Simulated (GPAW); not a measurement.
An input for GPAW 26.7.0 (SnGe (honeycomb monolayer)):

```python
import json
import numpy as np
from gpaw.mpi import world
from gpaw.response.g0w0 import G0W0

gw = G0W0('full.gpw',
    filename='gw',
    kpts=[0, 6],
    bands=(7, 11),
    ecut=24,
    nbands=47,
    truncation='2D',
    integrate_gamma='sphere',
    q0_correction=True,
    frequencies={'type': 'nonlinear', 'domega0': 0.15, 'omega2': 15.0},
    eta=0.1,
    nblocksmax=True)
gw.calculate()
res = {mode: {k: v for k, v in r.items() if k != 'sigma_eskwn'}
       for mode, r in gw.all_results.items()}

if world.rank == 0:
    with open('result.json', 'w') as f:
        json.dump(res, f, default=lambda x: x.tolist())
```

```sh
mpirun -n 4 gpaw python run.py
```

The stored states that it reads are on a 9×9×1 mesh. The cell holds 2 atoms: 1 Sn and 1 Ge. Its edges and angles: a = 4.251 Å, b = 4.251 Å, c = 11.400 Å, α = 90.0°, β = 90.0°, γ = 120.0°. Vacuum lies along c.

Q: Estimate wall time and host memory on 4 MPI ranks of Arm Neoverse V1, shared host.

It took 53 s; on shared hardware allow 27 s to 1.8 min. Peak host memory was 1.7 GiB.

The screening grows as filled bands × empty bands × pairs of k points, times the square of the screening basis for the matrix.

[Paths, hosts, dates, memory and timing lines, banners, echoed tables and standing remarks are left out of the program output.]

[Logs are printed without paths, hosts, clocks, repeated set-up lines and the standing remarks that a program may print on its own settings, such as how far it seeks lower states.]

[Runs of the session that timed out or met a known fault of the program may be left out.]

[Hosts, paths, dates, database ids (printed as entryN), source tags and the programs' standing remarks are cut or masked in the printed files.]
